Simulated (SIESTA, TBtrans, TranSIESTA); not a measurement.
# Ca(111) with the stacking steps -: electron transport, part 2 of 2

Aim: how much does the transmission of Ca(111) with the stacking steps - hang on the level of theory, and what does each level cost? The current runs along the third cell vector; the first and last atoms are layers of the leads.

SIESTA 5.4.2, TranSIESTA 5.4.2 and TBtrans 5.4.2; PBE, numerical atomic orbitals (DZP), PseudoDojo norm-conserving files converted to PSML; other levels are named step by step (the session's first sound run).

So far, transmission at the Fermi level: step 4 (transmission at zero bias, case PBE, DZP) 1.15; step 8 (T(E) at 0 V, case basis TZP, energy shift 0.002 Ry) 1.16. Also open channels of the lead: step 4 1.20; step 8 1.20.

## (10) Transmission at zero bias, case basis TZP

This step: PBE, numerical atomic orbitals (TZP), PseudoDojo norm-conserving files converted to PSML; open system by non-equilibrium Green functions (TBtrans 5.4.2).

TBT.fdf

```
TS.Voltage 0 eV
%block TBT.k
  14 0 0 0.0
  0 14 0 0.0
  0 0 1 0.0
%endblock TBT.k
%block TBT.Contour.line
  from -1.02 eV to 1.02 eV
  delta 0.04 eV
  method mid-rule
%endblock TBT.Contour.line
TBT.T.Bulk true
TBT.DOS.Gf true
TBT.T.Eig 0
TBT.Elecs.Eta 0.0001 eV
%include DEV.fdf
```

Run with:

```console
OMP_NUM_THREADS=1 mpirun -n 4 tbtrans TBT.fdf > tzp.tbt0.out
```

The job ended after 6.2 s (4 MPI ranks of Arm Neoverse V2, shared host; peak memory 0.19 GiB).

One spin. The transmission by energy, zero at the Fermi level:

```
energy (eV)  transmission
     -1.000         0.992
     -0.920         0.981
     -0.880          1.01
     -0.800          1.08
     -0.720          1.04
     -0.640          1.07
     -0.600          1.10
     -0.520          1.07
     -0.440          1.10
     -0.360          1.12
     -0.320          1.10
     -0.280          1.13
     -0.240          1.08
     -0.160          1.13
     -0.120          1.14
     -0.040          1.15
      0.000          1.16
      0.040          1.22
      0.120          1.14
      0.160          1.09
      0.240          1.06
      0.320          1.01
      0.360         0.990
      0.440          1.01
      0.520         0.970
      0.600          1.04
      0.640          1.07
      0.720          1.18
      0.800          1.20
      0.880          1.23
      0.920          1.25
      1.000          1.24
```

The conductance is 1.16 G0, 0.97 % over that of the case PBE, DZP. Per area that is a resistance of 0.00146 Ω µm², or 0.0534 fΩ m² once the contact resistance of the lead's 1.207 channels (thermal mean) is taken off.

## (11) Self-consistent junction, 0 V, case basis SZP

This step: PBE, numerical atomic orbitals (SZP), PseudoDojo norm-conserving files converted to PSML; open system by non-equilibrium Green functions (TranSIESTA 5.4.2).

Changed here: basis SZP. A smaller basis is cheaper as a rule and a larger one more complete; the conductance shows what that is worth. The electrode was run again at this level first.

DEV.fdf

```
SystemLabel DEV
NumberOfAtoms 14
NumberOfSpecies 1
%block ChemicalSpeciesLabel
  1 20 Ca
%endblock ChemicalSpeciesLabel
LatticeConstant 1.0 Ang
%block LatticeVectors
  3.903229 0.000000 0.000000
  1.951615 3.380296 0.000000
  0.000000 0.000000 44.617629
%endblock LatticeVectors
AtomicCoordinatesFormat Ang
%block AtomicCoordinatesAndAtomicSpecies
  0.000000 0.000000 1.593487 1
  1.951615 1.126765 4.780460 1
  3.903229 2.253531 7.967434 1
  0.000000 0.000000 11.154407 1
  1.951615 1.126765 14.341381 1
  3.903229 2.253531 17.528354 1
  1.951615 1.126765 20.715328 1
  3.903229 2.253531 23.902301 1
  0.000000 0.000000 27.089275 1
  1.951615 1.126765 30.276248 1
  3.903229 2.253531 33.463222 1
  0.000000 0.000000 36.650195 1
  1.951615 1.126765 39.837169 1
  3.903229 2.253531 43.024142 1
%endblock AtomicCoordinatesAndAtomicSpecies
XC.Functional GGA
XC.Authors PBE
PAO.BasisSize SZP
PAO.EnergyShift 0.01 Ry
PAO.SplitNorm 0.15
Mesh.Cutoff 300 Ry
ElectronicTemperature 300 K
Spin non-polarized
MaxSCFIterations 200
SCF.MustConverge true
SCF.DM.Tolerance 0.002
SCF.H.Tolerance 0.03 eV
TS.SCF.DM.Tolerance 0.0001
TS.SCF.H.Tolerance 2.205e-04 Ry
SCF.Mixer.Method Pulay
SCF.Mixer.Weight 0.05
SCF.Mixer.History 10
WriteMullikenPop 1
%block kgrid.MonkhorstPack
  8 0 0 0.0
  0 8 0 0.0
  0 0 2 0.0
%endblock kgrid.MonkhorstPack
%block TS.Elecs
  Left
  Right
%endblock TS.Elecs
%block TS.Elec.Left
  HS ELEC.TSHS
  DM-init bulk
  chemical-potential Left
  semi-inf-direction -A3
  electrode-position 1
  bulk true
  Eta 0.0001 eV
  Out-of-core true
  tbt.Out-of-core false
%endblock TS.Elec.Left
%block TS.Elec.Right
  HS ELEC.TSHS
  DM-init bulk
  chemical-potential Right
  semi-inf-direction +A3
  electrode-position end -1
  bulk true
  Eta 0.0001 eV
  Out-of-core true
  tbt.Out-of-core false
%endblock TS.Elec.Right
%block TS.ChemPots
  Left
  Right
%endblock TS.ChemPots
%block TS.ChemPot.Left
  mu V/2
  contour.eq
    begin
      C-Left
      T-Left
    end
%endblock TS.ChemPot.Left
%block TS.Contour.C-Left
  part circle
  from -70.0 eV + V/2 to -10 kT + V/2
  points 40
  method g-legendre
%endblock TS.Contour.C-Left
%block TS.Contour.T-Left
  part tail
  from prev to inf
  points 10
  method g-fermi
%endblock TS.Contour.T-Left
%block TS.ChemPot.Right
  mu -V/2
  contour.eq
    begin
      C-Right
      T-Right
    end
%endblock TS.ChemPot.Right
%block TS.Contour.C-Right
  part circle
  from -70.0 eV - V/2 to -10 kT - V/2
  points 40
  method g-legendre
%endblock TS.Contour.C-Right
%block TS.Contour.T-Right
  part tail
  from prev to inf
  points 10
  method g-fermi
%endblock TS.Contour.T-Right
TS.Elecs.Neglect.Principal true
TS.Contours.Eq.Pole 2.5 eV
%block TS.Contours.nEq
  neq
%endblock TS.Contours.nEq
%block TS.Contour.nEq.neq
  part line
  from -|V|/2 - 5 kT to |V|/2 + 5 kT
  delta 0.02 eV
  method mid-rule
%endblock TS.Contour.nEq.neq
Diag.ParallelOverK true
SaveElectrostaticPotential true
DM.UseSaveDM true
SolutionMethod transiesta
TS.Voltage 0 eV
TS.SCF.dQ.Converge false
TS.Contours.nEq.Eta 0.005 eV
```

Run with:

```console
OMP_NUM_THREADS=1 mpirun -n 4 siesta DEV.fdf > szp.scf0.out
```

Wall time 15 s (4 MPI ranks); peak memory 0.81 GiB.

The open region is not held to a fixed charge; it ends 0.0012 electron under neutrality, which is small.

## (12) Transmission at zero bias, case basis SZP

This step: PBE, numerical atomic orbitals (SZP), PseudoDojo norm-conserving files converted to PSML; open system by non-equilibrium Green functions (TBtrans 5.4.2).

TBT.fdf is that of step 10.

Run with:

```console
OMP_NUM_THREADS=1 mpirun -n 4 tbtrans TBT.fdf > szp.tbt0.out
```

Elapsed: 3.8 s, on 4 MPI ranks; peak memory 0.19 GiB.

One spin. Table of transmission by energy, zero at the Fermi level:

```
energy (eV)  transmission
     -1.000         0.994
     -0.960         0.963
     -0.880         0.973
     -0.840         0.945
     -0.800         0.916
     -0.720         0.931
     -0.680          1.05
     -0.640          1.04
     -0.560          1.05
     -0.520          1.02
     -0.440          1.00
     -0.400          1.01
     -0.360          1.02
     -0.280         0.986
     -0.240          1.03
     -0.200          1.03
     -0.120          1.05
     -0.080          1.05
     -0.040          1.08
      0.000          1.02
      0.040          1.07
      0.080          1.05
      0.120         0.944
      0.200         0.899
      0.240         0.952
      0.280         0.941
      0.360         0.859
      0.400         0.858
      0.440         0.864
      0.520         0.883
      0.560         0.922
      0.640         0.945
      0.680         0.932
      0.720         0.939
      0.800         0.929
      0.840         0.997
      0.880          1.03
      0.920          1.03
      0.960          1.03
      1.000          1.02
```

The conductance is 1.05 G0, 9.2 % under that of the case PBE, DZP. Per area that is a resistance of 0.00163 Ω µm², or 0.170 fΩ m² once the contact resistance of the lead's 1.168 channels (thermal mean) is taken off.

## (13) The ladder of levels

This step: transmission of one junction over levels of basis, functional and code, with cost (SIESTA post-processed).

The levels are set side by side. They share one geometry, unless a row names other leads, so they differ by the settings that each row names.

Times from shared hosts; unsound rungs are left out. Ladder, by row:

```
                           level  program  T at E_F, sum over listed spins  conductance (G0)  r.m.s. of T(E) from the first row  core-minutes, all zero-bias steps
                        PBE, DZP  TBtrans                            1.146             1.152                                  0                               1.75
basis TZP, energy shift 0.002 Ry  TBtrans                            1.157             1.148                            0.06336                               3.44
                       basis TZP  TBtrans                            1.156             1.163                            0.03527                               1.97
                       basis SZP  TBtrans                            1.017             1.046                             0.1128                               1.38
```

1e-10 stands for smaller values and for energies where a level's lead has no channel. Table of transmission by energy, zero at the Fermi level:

```
energy (eV)  PBE, DZP  basis TZP, energy shift 0.002 Ry  basis TZP  basis SZP
     -1.000     0.994                             0.961      0.992      0.994
     -0.920     0.984                              1.01      0.981      0.959
     -0.840      1.07                              1.05       1.04      0.945
     -0.800     0.954                              1.07       1.08      0.916
     -0.680      1.07                              1.08       1.07       1.05
     -0.600      1.12                              1.07       1.10       1.04
     -0.520      1.07                              1.07       1.07       1.02
     -0.400      1.09                              1.12       1.09       1.01
     -0.360      1.11                              1.12       1.12       1.02
     -0.280      1.06                              1.12       1.13      0.986
     -0.200      1.08                              1.08       1.08       1.03
     -0.120      1.10                              1.14       1.14       1.05
      0.000      1.15                              1.16       1.16       1.02
      0.040      1.21                              1.16       1.22       1.07
      0.120      1.12                              1.15       1.14      0.944
      0.200      1.04                              1.16       1.06      0.899
      0.280      1.01                              1.06       1.03      0.941
      0.400     0.923                              1.05      0.942      0.858
      0.520     0.865                              1.08      0.970      0.883
      0.600     0.986                              1.04       1.04      0.946
      0.680      1.06                              1.12       1.10      0.932
      0.800      1.17                              1.28       1.20      0.929
      0.920      1.24                              1.19       1.25       1.03
      1.000      1.23                              1.26       1.24       1.02
```

## (14) The electrode run with other settings

This step: PBE, numerical atomic orbitals (DZP), PseudoDojo norm-conserving files converted to PSML; periodic bulk run (SIESTA 5.4.2).

System of this step: principal layer of the lead. The cell holds 3 atoms: 3 Ca. Its edges and angles: a = 3.903 Å, b = 3.903 Å, c = 9.561 Å, α = 90.0°, β = 90.0°, γ = 60.0°. The structure's axis is c.

ELEC.fdf

```
SystemLabel ELEC
NumberOfAtoms 3
NumberOfSpecies 1
%block ChemicalSpeciesLabel
  1 20 Ca
%endblock ChemicalSpeciesLabel
LatticeConstant 1.0 Ang
%block LatticeVectors
  3.903229 0.000000 0.000000
  1.951615 3.380296 0.000000
  0.000000 0.000000 9.560920
%endblock LatticeVectors
AtomicCoordinatesFormat Ang
%block AtomicCoordinatesAndAtomicSpecies
  0.000000 0.000000 1.593487 1
  1.951615 1.126765 4.780460 1
  3.903229 2.253531 7.967434 1
%endblock AtomicCoordinatesAndAtomicSpecies
XC.Functional GGA
XC.Authors PBE
PAO.BasisSize DZP
PAO.EnergyShift 0.002 Ry
PAO.SplitNorm 0.15
Mesh.Cutoff 300 Ry
ElectronicTemperature 300 K
Spin non-polarized
MaxSCFIterations 200
SCF.MustConverge true
SCF.DM.Tolerance 0.0001
SCF.H.Tolerance 0.001 eV
SCF.Mixer.Method Pulay
SCF.Mixer.Weight 0.05
SCF.Mixer.History 10
WriteMullikenPop 1
%block kgrid.MonkhorstPack
  8 0 0 0.0
  0 8 0 0.0
  0 0 10 0.0
%endblock kgrid.MonkhorstPack
Diag.ParallelOverK true
TS.HS.Save true
TS.DE.Save true
```

Run with:

```console
OMP_NUM_THREADS=1 mpirun -n 4 siesta ELEC.fdf > dzp.v0.lead.out
```

Run time: 3.4 s. Hardware: 4 MPI ranks; peak memory 0.71 GiB.

The run finished with changed settings (shift = 0.002); it serves as a test.

## (15) Self-consistent junction, 0 V

This step: PBE, numerical atomic orbitals (DZP), PseudoDojo norm-conserving files converted to PSML; open system by non-equilibrium Green functions (TranSIESTA 5.4.2).

System of this step: Ca(111) with the stacking steps -. The cell holds 14 atoms: 14 Ca. Its edges and angles: a = 3.903 Å, b = 3.903 Å, c = 44.618 Å, α = 90.0°, β = 90.0°, γ = 60.0°. Regions: left electrode layer, 3 atoms (3 Ca); scattering region, 8 atoms (8 Ca); right electrode layer, 3 atoms (3 Ca). The structure's axis is c.

Changed here: energy shift 0.002 Ry. The energy shift sets how far the orbitals reach: a smaller one gives longer tails, which matter for tunnelling. The electrode was run again at this level first.

Changes to DEV.fdf since step 11:

```diff
@@ -31,4 +31,4 @@
 XC.Authors PBE
-PAO.BasisSize SZP
-PAO.EnergyShift 0.01 Ry
+PAO.BasisSize DZP
+PAO.EnergyShift 0.002 Ry
 PAO.SplitNorm 0.15
```

Run with:

```console
OMP_NUM_THREADS=1 mpirun -n 4 siesta DEV.fdf > dzp.v0.scf0.out
```

The job ended after 33 s (4 MPI ranks; peak memory 0.97 GiB).

The run finished with changed settings (shift = 0.002); it serves as a test.

The two runs compared:

```
                            quantity  this run  sound run  difference
excess charge of the open region (e)  1.840e-4   5.910e-4     -4.1e-4
```

## (16) T(E) at 0 V

This step: PBE, numerical atomic orbitals (DZP), PseudoDojo norm-conserving files converted to PSML; open system by non-equilibrium Green functions (TBtrans 5.4.2).

TBT.fdf is that of step 12.

Run with:

```console
OMP_NUM_THREADS=1 mpirun -n 4 tbtrans TBT.fdf > dzp.v0.tbt0.out
```

The job ended after 5.6 s (4 MPI ranks; peak memory 0.2 GiB).

The run finished with changed settings (shift = 0.002); it serves as a test.

The two runs compared:

```
                       quantity  this run  sound run  difference
transmission at the Fermi level    1.1012     1.1460     -0.0448
      open channels of the lead    1.1981     1.1984     -2.6e-4
               conductance (G₀)    1.0752     1.1519     -0.0766
    conductance per area (S/m²)  6.314e14   6.764e14     -4.5e13
```

One result that differs is the conductance per area, 6.3e14 S/m² against 6.8e14 S/m².

## (17) Outcome

| Item | Value |
| --- | --- |
| conductance, PBE, DZP | 1.15 G₀ |
| conductance, basis TZP, energy shift 0.002 Ry | 1.15 G₀ |
| conductance, basis TZP | 1.16 G₀ |
| conductance, basis SZP | 1.05 G₀ |

The conductance is 1.15 G0 by PBE, DZP and spans 1.05 (basis SZP) to 1.16 G0 (basis TZP) over the 4 levels of the ladder counted here; side tests aren't counted. So the choice moves it by 11 %; the share of each level's own lead channels that is reflected runs from 3.0 to 10 %. In the case PBE, DZP the junction passes 96 % of what the lead's channels allow, close to ballistic. Among rungs that give a conductance the cost spans 1.4 to 3.4 core-minutes on shared hosts, where costs within about 30 % count as alike and the number of cycles enters too; among the ladder's rungs the cheapest within 10 % of the conductance by PBE, DZP is basis SZP or PBE, DZP, a match at the Fermi level that need not hold over the whole curve. The geometry stands as built, unrelaxed. The transverse mesh and the energy step were not refined, so the conductance is not shown to be converged. TranSIESTA warns that the electrodes have fewer than the 20 k-points along the current that it recommends. Of the session's 19 records, 4 are not shown: repeated electrode runs and relaxations, cycles of the same form as earlier ones, some side tests of settings, or summaries that rest on unsound runs.

[Logs are printed without paths, hosts, clocks, repeated set-up lines and the standing remarks that a program may print on its own settings, such as how far it seeks lower states.]

[Hosts, paths, dates, database ids (printed as entryN), source tags and the programs' standing remarks are cut or masked in the printed files.]
